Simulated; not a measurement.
## Random alloy of the monolayer 2H WS2-WSe2 line, x = 0.12 (75 atoms): from LDA to hybrid functionals

Wanted: a ladder of functionals for random alloy of the monolayer 2H WS2-WSe2 line, x = 0.12 (75 atoms) at one geometry.

Method: Kohn-Sham DFT, PBE, PAW (set soft_2), plane waves.

### Step 1. Starting point

The cell holds 75 atoms: 25 W, 44 S and 6 Se. Its edges and angles: a = 15.988 Å, b = 15.987 Å, c = 18.500 Å, α = 90.0°, β = 90.0°, γ = 120.0°. It derives from WS2 (monolayer 2H WS2-WSe2) and WSe2, repeated 5×5×1. Monolayer 2H WS2-WSe2: 75 atoms, 6 of 50 S sites given to Se at random, cell and internal coordinates interpolated linearly between the end members (Vegard's rule); not relaxed, displaced by a Gaussian of 0.02 Å. Lattice constants are starting values near those of PBE. Vacuum lies along c.

Before any run, some limits are plain. The host structure and its lattice constant were typed by rule, without a check against the phase diagram. Sampling is at Γ alone, for a cell whose shortest periodic width is 14 Å. Spin–orbit coupling is left out, which matters for the levels of the heavy elements.

### Step 2. Plane-wave single point

The first run fixes the reference, at a cutoff of 420 eV.

input.yaml reads:

```yaml
crystal:
  lattice:
    - [15.9875, 0.0, 0.0]
    - [-7.99375, 13.84558, 0.0]
    - [0.0, 0.0, 18.5]
  atoms:
    - { symbol: W, position: [0.00159, 0.99912, 0.49943] }
    - { symbol: S, position: [0.13262, 0.06792, 0.58312] }
    - { symbol: S, position: [0.13497, 0.06557, 0.41474] }
    - { symbol: W, position: [0.00074, 0.20211, 0.49777] }
    - { symbol: S, position: [0.13265, 0.26611, 0.58683] }
    - { symbol: Se, position: [0.13183, 0.26642, 0.41344] }
    - { symbol: W, position: [0.00047, 0.40084, 0.49881] }
    - { symbol: S, position: [0.13542, 0.46797, 0.58615] }
    - { symbol: Se, position: [0.13397, 0.46568, 0.41426] }
    - { symbol: W, position: [0.99864, 0.59961, 0.50057] }
    - { symbol: S, position: [0.13218, 0.66609, 0.58487] }
    - { symbol: S, position: [0.13179, 0.6657, 0.41438] }
    - { symbol: W, position: [0.99877, 0.80034, 0.50179] }
    - { symbol: S, position: [0.13412, 0.86639, 0.58465] }
    - { symbol: S, position: [0.13362, 0.86911, 0.41445] }
    - { symbol: W, position: [0.19934, 0.00028, 0.50227] }
    - { symbol: S, position: [0.33393, 0.06756, 0.58593] }
    - { symbol: S, position: [0.33207, 0.06502, 0.41401] }
    - { symbol: W, position: [0.20016, 0.20085, 0.50091] }
    - { symbol: Se, position: [0.3347, 0.26708, 0.58657] }
    - { symbol: Se, position: [0.33329, 0.26848, 0.41495] }
    - { symbol: W, position: [0.19998, 0.40071, 0.49992] }
    - { symbol: S, position: [0.33585, 0.46886, 0.58797] }
    - { symbol: Se, position: [0.33054, 0.46458, 0.41385] }
    - { symbol: W, position: [0.20083, 0.60127, 0.50034] }
    - { symbol: S, position: [0.33058, 0.66622, 0.5865] }
    - { symbol: S, position: [0.33417, 0.66777, 0.41415] }
    - { symbol: W, position: [0.19988, 0.80027, 0.50044] }
    - { symbol: S, position: [0.33367, 0.86684, 0.58488] }
    - { symbol: Se, position: [0.33389, 0.86684, 0.41561] }
    - { symbol: W, position: [0.40163, 0.00027, 0.49959] }
    - { symbol: S, position: [0.53284, 0.06728, 0.58569] }
    - { symbol: S, position: [0.53293, 0.06673, 0.41372] }
    - { symbol: W, position: [0.40055, 0.19935, 0.50132] }
    - { symbol: S, position: [0.53427, 0.26752, 0.58442] }
    - { symbol: S, position: [0.53408, 0.26774, 0.41336] }
    - { symbol: W, position: [0.39969, 0.40005, 0.49852] }
    - { symbol: S, position: [0.53434, 0.46789, 0.58468] }
    - { symbol: S, position: [0.53282, 0.46477, 0.41435] }
    - { symbol: W, position: [0.39879, 0.60162, 0.50044] }
    - { symbol: S, position: [0.53274, 0.66555, 0.58699] }
    - { symbol: S, position: [0.53445, 0.66398, 0.41573] }
    - { symbol: W, position: [0.40228, 0.80049, 0.4987] }
    - { symbol: S, position: [0.53428, 0.86641, 0.58496] }
    - { symbol: S, position: [0.53219, 0.86746, 0.41525] }
    - { symbol: W, position: [0.5996, 0.00075, 0.49876] }
    - { symbol: S, position: [0.73437, 0.06673, 0.58541] }
    - { symbol: S, position: [0.73383, 0.06792, 0.4152] }
    - { symbol: W, position: [0.60076, 0.2002, 0.50008] }
    - { symbol: S, position: [0.73427, 0.267, 0.58635] }
    - { symbol: S, position: [0.73119, 0.26315, 0.41551] }
    - { symbol: W, position: [0.60305, 0.40064, 0.49989] }
    - { symbol: S, position: [0.73308, 0.46649, 0.58563] }
    - { symbol: S, position: [0.73156, 0.46592, 0.41331] }
    - { symbol: W, position: [0.6001, 0.59957, 0.50054] }
    - { symbol: S, position: [0.73383, 0.66809, 0.58584] }
    - { symbol: S, position: [0.7347, 0.66393, 0.41369] }
    - { symbol: W, position: [0.60295, 0.80365, 0.49973] }
    - { symbol: S, position: [0.73322, 0.86634, 0.58705] }
    - { symbol: S, position: [0.73347, 0.86765, 0.41405] }
    - { symbol: W, position: [0.79863, 0.00045, 0.50054] }
    - { symbol: S, position: [0.93487, 0.06651, 0.58494] }
    - { symbol: S, position: [0.93421, 0.06701, 0.4147] }
    - { symbol: W, position: [0.80075, 0.20168, 0.5004] }
    - { symbol: S, position: [0.93652, 0.26827, 0.58632] }
    - { symbol: S, position: [0.93173, 0.26754, 0.41485] }
    - { symbol: W, position: [0.80177, 0.40151, 0.49957] }
    - { symbol: S, position: [0.93396, 0.46585, 0.58772] }
    - { symbol: S, position: [0.9304, 0.46412, 0.41261] }
    - { symbol: W, position: [0.79808, 0.59838, 0.50211] }
    - { symbol: S, position: [0.93196, 0.66473, 0.58681] }
    - { symbol: S, position: [0.93171, 0.66488, 0.41534] }
    - { symbol: W, position: [0.80047, 0.79937, 0.50152] }
    - { symbol: S, position: [0.93466, 0.869, 0.58615] }
    - { symbol: S, position: [0.93536, 0.86682, 0.41307] }
kpoints:
  mp_grid: { grid: [1, 1, 1] }
hamiltonian:
  xc: pbe
scf:
  occupations: { method: fermi_dirac, width: 0.05 }
output:
  forces: true
  populations: true
  dos:
    method: { smearing: { sigma: 0.08 } }
    de: 0.1
    projected: { site_lists: { S: [S], Se: [Se], W: [W] } }
  eigenvalues: true
  write_density: true
  write_potential: true
  volumetric_format: npy
```

Run with:

```bash
$ dft run input.yaml --threads 8 --pin off --max-ram 15872MiB --backend cpu --events-out ev --progress --plain --runs-dir out
```

Numbers of over 12 decimals in the logs are rounded to 6 here.

The program printed:

```text
Engine: dft, aarch64-unknown-linux-gnu
Pseudopotentials: kind: paw
Pseudopotential: W, paw, valence charge 14, recommended cutoff 420 eV (normal), W.paw
Pseudopotential: S, paw, valence charge 6, recommended cutoff 420 eV (normal), S.paw
Pseudopotential: Se, paw, valence charge 16, recommended cutoff 420 eV (normal), Se.paw
[... 5 lines on functional and potentials left out ...]
Crystal: 75 atoms, lattice volume = 4095.090 Å³
Basis set: ecut = 420 eV, 80065 PW (Γ), exchange–correlation on 216×216×250 points (8 copies of the dense FFT grid, shifted against one another)
Bands: 430, of which v1, the nominal top of the filled ones, is band 355 counted from 1 (354 counted from 0)
Symmetry: 1 space group operations
Space group: P1 (ITA 1), of the structure as read, at distance tolerance 1.6e-4 Å
k-points: 1
[... 7 lines on functional and potentials left out ...]
Initial density: superposition of atomic densities (neutral atoms: chi_scale 0, normalization atom), corrected by the library's trained network
Initial wavefunctions: pseudopotential atomic-orbital guess
Functional: x = pbe(κ = 0.804, μ = 0.219515), c = pbe(β = 0.066725)
SCF iter   1: F=—  HF=-332183.229084 eV  |F-HF|=—  |Δ(HF+E_count)|=         —  Δρ=3.18e-3  dr2=4.50e-1  ethr=1.77e-3  ⟨swp⟩=8.0  Hψ=1876  notcnv=0
preconditioner: auto → Resta (q_TF=auto, 2.037 Å⁻¹)  ε∞=3.3  [insulator: Δε(μ)=2.077 eV  Ē_g=8.190 eV  σ=0.050 eV  W_gap=1.00  n_scr=562 (ndim 8)  ℏωp=12.3 eV  f_vac=0.639  D(μ)=0.00/eV (n_scr^D=0)  ε∞_Penn≈3.3  vacuum switching on, ρ_ref=4.9e-3 e/Å³]
SCF iter   2: F=—  HF=-332183.316317 eV  |F-HF|=—  |Δ(HF+E_count)|=   8.72e-2  Δρ=1.83e-3  dr2=1.29e-1  ethr=6.34e-5  ⟨swp⟩=4.0  Hψ=1055  notcnv=0  defer=41
SCF iter   3: F=—  HF=-332183.346119 eV  |F-HF|=—  |Δ(HF+E_count)|=   2.98e-2  Δρ=1.05e-3  dr2=2.78e-2  ethr=1.81e-5  ⟨swp⟩=2.0  Hψ=563  notcnv=0  defer=41
SCF iter   4: F=—  HF=-332183.375591 eV  |F-HF|=—  |Δ(HF+E_count)|=   2.95e-2  Δρ=5.24e-4  dr2=2.44e-2  ethr=3.92e-6  ⟨swp⟩=2.0  Hψ=564  notcnv=0  defer=41
SCF iter   5: F=—  HF=-332183.376533 eV  |F-HF|=—  |Δ(HF+E_count)|=   9.42e-4  Δρ=1.17e-4  dr2=8.20e-4  ethr=3.44e-6  ⟨swp⟩=2.0  Hψ=527  notcnv=0  defer=41
SCF iter   6: F=—  HF=-332183.376731 eV  |F-HF|=—  |Δ(HF+E_count)|=   1.98e-4  Δρ=4.88e-5  dr2=3.75e-4  ethr=1.15e-7  ⟨swp⟩=3.0  Hψ=622  notcnv=0  defer=41
SCF iter   7: F=—  HF=-332183.376660 eV  |F-HF|=—  |Δ(HF+E_count)|=   7.16e-5  Δρ=2.74e-5  dr2=1.09e-4  ethr=5.29e-8  ⟨swp⟩=2.0  Hψ=552  notcnv=0  defer=41
SCF iter   8: F=—  HF=-332183.376652 eV  |F-HF|=—  |Δ(HF+E_count)|=   7.99e-6  Δρ=1.36e-5  dr2=1.08e-5  ethr=1.53e-8  ⟨swp⟩=3.0  Hψ=589  notcnv=0  defer=41
SCF iter   9: F=—  HF=-332183.377906 eV  |F-HF|=—  |Δ(HF+E_count)|=   1.25e-3  Δρ=6.35e-6  dr2=4.12e-6  ethr=1.53e-9  ⟨swp⟩=2.0  Hψ=655  notcnv=0  defer=41
SCF iter  10: F=—  HF=-332183.377906 eV  |F-HF|=—  |Δ(HF+E_count)|=   1.96e-7  Δρ=3.56e-6  dr2=1.68e-6  ethr=5.80e-10  ⟨swp⟩=2.0  Hψ=546  notcnv=0  defer=41
SCF iter  11: F=—  HF=-332183.377906 eV  |F-HF|=—  |Δ(HF+E_count)|=   1.00e-7  Δρ=1.43e-6  dr2=1.39e-7  ethr=2.37e-10  ⟨swp⟩=2.0  Hψ=540  notcnv=0  defer=41
SCF iter  12: F=-332183.377906 eV  HF=-332183.377906 eV  |F-HF|=6.11e-8  |Δ(HF+E_count)|=   8.46e-8  Δρ=8.29e-7  dr2=3.97e-8  ethr=1.41e-11  ⟨swp⟩=20.0  Hψ=3549  notcnv=0
SCF 1 converged in 12 iterations: F = -332183.377906 eV  dr2 = 3.97e-8
  greatest PAW one-centre occupation: 1.000 electrons in one spin orbital (limit 2), on the Se atom at site 8 (counted from 0), in its partial waves of l = 2
SCF converged after 12 iterations
Free energy (F): -332183.377906 eV
Harris-Foulkes:  -332183.377906 eV  (|F-HF|=6.11e-8)
Internal energy: -332183.377906 eV  (E = F + TS)
E sigma→0 (E₀):  -332183.377906 eV
Fermi energy:    0.896036 eV
--- Per-component energies (eV) ---
  E_band       = -14707.539401
  E_kinetic    = 16699.052921
  E_local      = -420342.530600  (includes V_loc(G=0)·N_el)
  E_nonlocal   = -2311.881332
  E_hartree    = 201851.400038
  E_xc         = -11585.578384
  E_vxc        = -10425.066587  (∫ρ·V_xc dr)
  E_paw        = -251941.518212  (= ΣΔE_a)
  E_vpaw       = -2029.886373  (= ΣTr[D̂ρ^β])
  E_aug_tail   = -0.004952  (compensation charges beyond the density's cutoff)
  E_ewald      = 135447.682614
  E_smearing   = -0.000000  (= −TS)
  E_closure    = -0.000000  (closes the sum)
  Σ components = -332183.377906   (vs F -332183.377906, Δ=0.00e0)
--- Forces (eV/Å), atoms counted from 1 ---
  atom   1  W     -0.70106007     0.15591495    -0.31058915
  atom   2  S      0.11748450    -0.17089437     0.76190979
  atom   3  S     -0.14824541     0.22597541     0.23793980
  atom   4  W     -0.96460331    -1.11141954     2.22092388
  atom   5  S     -0.15106322     0.16486675    -0.62115803
  atom   6  Se     0.48318054     0.14256806    -2.72814567
  atom   7  W     -1.02635055    -0.42689997     1.76008986
  atom   8  S     -0.34846507    -0.04238900    -0.48068764
  atom   9  Se    -0.33692212     0.58640336    -2.86646466
  atom  10  W      0.22467279    -0.49485682    -0.20070222
  atom  11  S      0.01616636     0.08557775    -0.08403331
  atom  12  S     -0.04233473     0.17993011     0.39125592
  atom  13  W      0.45877558    -0.28429852    -0.73748335
  atom  14  S     -0.24133351     0.00681004     0.33999720
[...]
atom  74  S     -0.04989017    -0.25287729    -0.11429784
  atom  75  S     -0.31093458    -0.22541340     0.77258158
  max |Σ_I F_I| component: 5.39e-5 eV/Å
--- Band table (eV) ---
  k-point 0: bands = ["-74.0575", "-74.0541", "-74.0524", "-74.0488", [... 414 levels ...], "3.5223", "3.5341", "3.5432", "3.5605", "3.5689", "3.5965", "3.6045", "3.6526", "3.7038", "3.7203", "3.7409", "3.7621"]
--- Löwdin populations: 75 sites ---
  site symbol       q [e]
     0      W     13.5143
     1      S      6.1022
     2      S      6.1390
[...]
74      S      6.1343
  spilling = 0.008242 (of n_electrons = 710.000000)
```

Run time: 35 s. Hardware: 8 threads of Arm Neoverse V2, shared host; peak memory 5 GiB.

The column dr2 measures how far the density is from self-consistency, as an energy; F and HF (Harris–Foulkes) agree once it is small.

The run gave:

```
free energy                                      : -332183.3779 eV
free energy per atom                             : -4429.1117 eV/atom
SCF cycles                                       : 12
r.m.s. force component                           : 0.7607 eV/Å
longest force                                    : 3.655 eV/Å
Fermi energy                                     : 0.896 eV
gap (highest filled to lowest empty level) : 2.094 eV
potential in mid-vacuum, over the Fermi level    : 4.7 eV
potential 4.5 Å over the upper face              : 4.724 eV
potential 4.5 Å under the lower face             : 4.676 eV
spilling of the projection                       : 0.008242
```

The r.m.s. force component of 0.76 eV/Å sets the scale for the differences below.

### Step 3. Functional HSE06

HSE06 mixes in a quarter of exact exchange at short range, which counters self-interaction, at a higher cost.

This step: Kohn-Sham DFT, HSE06, PAW (set soft_2), plane waves.

Changes to input.yaml since step 2:

```diff
@@ -10,3 +10,3 @@
 hamiltonian:
-  xc: pbe
+  xc: hse06
 scf:
@@ -21,4 +21 @@
   eigenvalues: true
-  write_density: true
-  write_potential: true
-  volumetric_format: npy
```

The program printed:

```text
[...]
Crystal: 75 atoms, lattice volume = 4095.090 Å³
Basis set: ecut = 420 eV, 80065 PW (Γ), exchange–correlation on 216×216×250 points (8 copies of the dense FFT grid, shifted against one another)
Bands: 430, of which v1, the nominal top of the filled ones, is band 355 counted from 1 (354 counted from 0)
Symmetry: 1 space group operations
[...]
k-points: 1
[...]
SCF iter   1: F=—  HF=-332183.177100 eV  |F-HF|=—  |Δ(HF+E_count)|=         —  Δρ=3.44e-3  dr2=2.84e-1  ethr=1.77e-3  ⟨swp⟩=9.0  Hψ=1835  notcnv=0
[...]
SCF iter   7: F=—  HF=-332183.337171 eV  |F-HF|=—  |Δ(HF+E_count)|=   5.90e-4  Δρ=1.13e-4  dr2=5.03e-4  ethr=7.50e-8  ⟨swp⟩=4.0  Hψ=1599  notcnv=0  defer=1
SCF iter   8: F=-332183.337404 eV  HF=-332183.337508 eV  |F-HF|=1.04e-4  |Δ(HF+E_count)|=   3.37e-4  Δρ=5.68e-5  dr2=2.05e-4  ethr=7.08e-8  ⟨swp⟩=4.0  Hψ=911  notcnv=0  defer=1
SCF 1 stopped early in 8 iterations: F = -332183.337404 eV  dr2 = 2.05e-4
[...]
Exchange kernel: α = 0.2500, screened, ω = 0.2079 Å⁻¹, Wigner–Seitz truncation, v(0) = 1034.6947 eV·Å³, q-mesh 1×1×1, nearest image of the exchange supercell L = 15.99 Å, pair-density grid 72×72×81, without the augmentation charges, whose exchange is taken in its separable form (sized by the pseudopotential files, 96×96×125 at the most)
Frozen-core exchange: fock
SCF iter   1: F=—  HF=-332239.758411 eV  |F-HF|=—  |Δ(HF+E_count)|=         —  Δρ=4.04e-3  dr2=1.22e0  ethr=2.89e-7  ⟨swp⟩=12.0  Hψ=2404  notcnv=0
[...]
SCF iter   9: F=—  HF=-332239.582664 eV  |F-HF|=—  |Δ(HF+E_count)|=   4.91e-3  Δρ=8.94e-5  dr2=7.12e-4  ethr=8.71e-9  ⟨swp⟩=5.0  Hψ=1599  notcnv=0
SCF iter  10: F=-332239.582544 eV  HF=-332239.582552 eV  |F-HF|=8.66e-6  |Δ(HF+E_count)|=   1.12e-4  Δρ=2.28e-5  dr2=2.40e-5  ethr=8.71e-9  ⟨swp⟩=4.0  Hψ=1047  notcnv=0
SCF 2 stopped early in 10 iterations: F = -332239.582544 eV  dr2 = 2.40e-5
  Residual-converged pass: ⟨swp⟩=5.0  Hψ=1319  notcnv=0  max |occ|·‖R‖ = 6.4e-6 eV (tolerance 6.7e-6 eV)  dr2=2.38e-5  dr2_onsite=8.32e-7  max |Δocc| = 7.2e-19
hybrid outer 1: dexx = +2.074e-1 eV, tail = 3.50e-4 eV
[...]
Frozen-core exchange: fock
SCF iter   1: F=—  HF=-332239.583735 eV  |F-HF|=—  |Δ(HF+E_count)|=         —  Δρ=2.59e-5  dr2=4.33e-5  ethr=2.46e-7  ⟨swp⟩=10.0  Hψ=1029  notcnv=0
[...]
SCF iter   9: F=—  HF=-332239.583746 eV  |F-HF|=—  |Δ(HF+E_count)|=   1.42e-8  Δρ=4.02e-7  dr2=1.68e-8  ethr=1.45e-11  ⟨swp⟩=3.0  Hψ=815  notcnv=0
SCF iter  10: F=-332239.583746 eV  HF=-332239.583746 eV  |F-HF|=2.39e-8  |Δ(HF+E_count)|=   9.24e-8  Δρ=5.88e-7  dr2=2.81e-8  ethr=7.93e-12 (applied; sched 1.00e-12)  ⟨swp⟩=4.0  Hψ=924  notcnv=0
SCF 3 converged in 10 iterations: F = -332239.583746 eV  dr2 = 2.81e-8
[...]
hybrid outer 2: dexx = +2.116e-5 eV, tail = 1.61e-7 eV, Δε = 3.58e-3 eV (about 1.00e-4 eV left of the loop's levels), ΔF = 6.66e-3 eV/Å (tail 7.10e-4)
hybrid SCF converged: 2 outer / 20 inner (+8 warm-up), last move |dexx| = 2.12e-5 eV, tail = 1.61e-7 eV
Stability not checked: this state was not tested for a lower state beside it, because the functional holds exact exchange (a hybrid, or Hartree-Fock), whose exchange loop this test does not read (fock_operator; see scf.lower_state_search)
Free energy (F): -332239.583747 eV
Frozen-core exchange: fock
[...]
Internal energy: -332239.583747 eV  (E = F + TS)
E sigma→0 (E₀):  -332239.583747 eV
Fermi energy:    0.780582 eV
[...]
Σ components = -332239.583747   (vs F -332239.583747, Δ=0.00e0)
--- Forces (eV/Å), atoms counted from 1 ---
  atom   1  W     -0.72028236     0.17007459    -0.30565680
  atom   2  S      0.13273167    -0.19614414     0.30373293
  atom   3  S     -0.16050807     0.22813495     0.74778378
  atom   4  W     -0.95638527    -1.13234967     2.29939164
[...]
atom  75  S     -0.31567735    -0.22744775     1.30963599
  max |Σ_I F_I| component: 5.35e-4 eV/Å
--- Band table (eV) ---
[...]
--- Löwdin populations: 75 sites ---
  site symbol       q [e]
     0      W     13.4557
     1      S      6.1208
     2      S      6.1585
[...]
74      S      6.1539
  spilling = 0.008912 (of n_electrons = 710.000000)
```

The job ended after 9 min (8 threads; peak memory 12 GiB; 69 min of CPU time).

Forces differ from the reference by 238 meV/Å r.m.s., 31 % of their size; the gap by +0.60 eV. It took 9 min and 28 cycles; the reference's time can't be set against it, since the two runs asked for unlike analyses.

Read from the output:

- free energy: -332239.5837 eV
- free energy per atom: -4429.8611 eV/atom
- SCF cycles: 28
- r.m.s. force component: 0.8012 eV/Å
- longest force: 3.683 eV/Å
- Fermi energy: 0.7806 eV
- gap (highest filled to lowest empty level): 2.694 eV
- spilling of the projection: 0.008912

Length of the force by element:

| element | coordination | atoms | mean length of the force (eV/Å) | spread | least | most |
| --- | --- | --- | --- | --- | --- | --- |
| S | all | 44 | 0.921 | 0.315 | 0.289 | 1.51 |
| Se | all | 6 | 2.43 | 0.227 | 2.08 | 2.75 |
| W | all | 25 | 1.42 | 0.822 | 0.375 | 3.68 |

Löwdin charges by element (they lack the spilled electrons, 0.084 e an atom on average):

| element | coordination | atoms | mean charge (e) | spread | least | most |
| --- | --- | --- | --- | --- | --- | --- |
| S | all | 44 | -0.151 | 0.0128 | -0.177 | -0.121 |
| Se | all | 6 | -0.0086 | 0.0108 | -0.0224 | 0.0098 |
| W | all | 25 | 0.521 | 0.0365 | 0.433 | 0.556 |

Charge against the make-up of the first shell:

| Se neighbours of W | atoms | mean charge (e) |
| --- | --- | --- |
| 0 | 14 | 0.547 |
| 1 | 7 | 0.511 |
| 2 | 1 | 0.48 |
| 3 | 3 | 0.438 |

States in the cell by windows of 0.5 eV, zero at the Fermi level; the larger projections on atomic orbitals stand beside the total:

| from (eV) | to (eV) | total | S p | W d | Se p |
| --- | --- | --- | --- | --- | --- |
| -10 | -8.5 | 0.0 | 0.0 | 0.0 | 0.0 |
| -8.5 | -8 | 14.2 | 6.8 | 3.4 | 1.5 |
| -8 | -7.5 | 23.2 | 12.5 | 5.2 | 1.9 |
| -7.5 | -7 | 24.5 | 12.7 | 8.9 | 1.5 |
| -7 | -6.5 | 12.0 | 8.2 | 2.1 | 1.0 |
| -6.5 | -6 | 45.5 | 24.7 | 11.8 | 3.0 |
| -6 | -5.5 | 14.5 | 6.0 | 5.7 | 0.7 |
| -5.5 | -5 | 34.2 | 21.8 | 8.9 | 2.3 |
| -5 | -4.5 | 26.2 | 15.4 | 7.3 | 2.0 |
| -4.5 | -4 | 16.8 | 9.1 | 6.0 | 0.9 |
| -4 | -3.5 | 48.7 | 29.4 | 14.0 | 3.3 |
| -3.5 | -3 | 20.2 | 16.2 | 1.7 | 1.5 |
| -3 | -2.5 | 30.1 | 15.9 | 9.1 | 3.3 |
| -2.5 | -2 | 14.8 | 3.3 | 10.3 | 0.5 |
| -2 | -1.5 | 22.4 | 4.9 | 15.5 | 0.8 |
| -1.5 | -1 | 2.7 | 0.7 | 1.7 | 0.1 |
| -1 | 1 | 0.0 | 0.0 | 0.0 | 0.0 |
| 1 | 1.5 | 12.8 | 4.2 | 7.1 | 0.4 |
| 1.5 | 2 | 31.9 | 9.2 | 19.8 | 0.9 |
| 2 | 2.5 | 53.6 | 12.6 | 35.2 | 1.5 |
| 2.5 | 3 | 18.6 | 5.0 | 10.3 | 1.1 |

The curve was stored every 0.100 eV, coarse against its broadening of 0.08 eV, so these counts are rough.

Between -26 and -10 eV lie 100 more states.

The stored curve holds about 450 of the 710 electrons; the rest, give or take the few that broadening carries across the Fermi level, lie in deeper levels below its range.

The levels nearest the highest filled one (over half full), pooled over k-points and spins:

| level less the highest filled one (eV) | occupation |
| --- | --- |
| -0.306 | 2 |
| -0.270 | 2 |
| -0.242 | 2 |
| -0.234 | 2 |
| -0.192 | 2 |
| 0 | 2 |
| 2.69 | 0 |
| 2.72 | 0 |
| 2.74 | 0 |
| 2.75 | 0 |
| 2.79 | 0 |
| 2.81 | 0 |

(Part 1 of 3 ends here.)

[Logs are printed without paths, hosts, clocks, repeated set-up lines and the standing remarks that a program may print on its own settings, such as how far it seeks lower states.]

[Hosts, paths, dates, database ids (printed as entryN), source tags and the programs' standing remarks are cut or masked in the printed files.]
